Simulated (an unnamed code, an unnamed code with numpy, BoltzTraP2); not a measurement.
## NaLiH2 (invented, CuAu-ordered zincblende type): Seebeck coefficient, 600 K against p-type doping, fitted and tested on a withheld row

System: NaLiH2 (invented, CuAu-ordered zincblende type), 1 Li, 1 Na and 2 H in the cell, space group P-4m2. Cell as run: a = 3.374, b = 3.374, c = 4.756 Å, angles 90.0, 90.0, 90.0°, 4 atoms. From the study “Carriers in NaLiH2 (invented, CuAu-ordered zincblende type)”.

Method: DFT PBE, scalar-relativistic, plane waves, PAW (unnamed code). Settings shared by all rows: cutoff 420 eV. Semilocal functionals usually give gaps that are too small, and light masses that are too light along with them. The structure was built on a prototype and is not known to exist; its stability against other structures was not tested.

Boltzmann transport in rigid bands with a constant relaxation time, without phonon drag. Mean of the diagonal.

Computed values, one withheld:

| p-type doping (cm⁻³) | Seebeck coefficient, 600 K (μV/K) |
| --- | --- |
| 1.000e17 | 1017.0 |
| 1.000e18 | 818.6 |
| 3.000e18 | 724.0 |
| 1.000e19 | ? |
| 3.000e19 | 525.8 |
| 1.000e20 | 422.6 |
| 3.000e20 | 329.6 |
| 1.000e21 | 231.1 |

**Question.** Choose a law, fit it, and give the withheld Seebeck coefficient, 600 K (p-type doping = 1.000e19 cm⁻³).

**Law.** For a non-degenerate semiconductor the Seebeck coefficient moves by (k/e) ln 10 = 198 μV/K for each decade of carriers, a straight line in log10 n. Only rows with |S| over 200 μV/K (a picked bound, near the onset of degeneracy) and past any maximum of |S| are used. In symbols, S = c0 + c1 log10 n, with Seebeck coefficient, 600 K in μV/K.

**Fit.** Least squares on 7 rows: the means are 19.2044 for log10 n and 581.243 for the value; the sums about the means are Sxx = 12.39 and Sxy = -2440.58. So c1 = Sxy/Sxx = -196.979 and c0 = 581.243 − c1 × 19.2044 = 4364.12.

| p-type doping (cm⁻³) | log10 n | computed | fit | computed − fit |
| --- | --- | --- | --- | --- |
| 1.000e17 | 17 | 1017.0 | 1015.48 | 1.52 |
| 1.000e18 | 18 | 818.6 | 818.50 | 0.10 |
| 3.000e18 | 18.477 | 724.0 | 724.54 | -0.54 |
| 3.000e19 | 19.477 | 525.8 | 527.56 | -1.76 |
| 1.000e20 | 20 | 422.6 | 424.54 | -1.94 |
| 3.000e20 | 20.477 | 329.6 | 330.58 | -0.98 |
| 1.000e21 | 21 | 231.1 | 227.56 | 3.54 |

The slope is -197 μV/K a decade, 99 % of the non-degenerate 198.

**Prediction.** At p-type doping = 1.000e19 cm⁻³, log10 n = 19, so the law predicts 621.52 μV/K. The computed value is 620.3 μV/K, 1.22 below the prediction (0.2 % of it). The row lies between fitted rows, so this is an interpolation. The miss is smaller than the rms residual of the fit, 1.81.

Measured cost of this study's runs, whether or not they are used above (unnamed code, PBE, NaLiH2, 4 atoms, cutoff 420 eV), all on 2 threads of Arm Neoverse V2, shared host:

| run | k-mesh | dense mesh | runs | wall time |
| --- | --- | --- | --- | --- |
| SCF | 6×6×4 | – | 1 | 0.75 s |
| cell relaxation | 6×6×6 | – | 1 | 7.1 s |
| cell relaxation | 8×8×6 | – | 2 | 2.9 to 9.4 s each |
| SCF, dense-mesh levels and bands, from a saved state | 8×8×6 | 18×18×12 | 1 | 9.2 s |
| SCF and states at listed k-points, from a saved state | 8×8×6 | – | 3 | 2.2 to 4.5 s each |

[Hosts, paths, dates, database ids (printed as entryN), source tags and the programs' standing remarks are cut or masked in the printed files.]
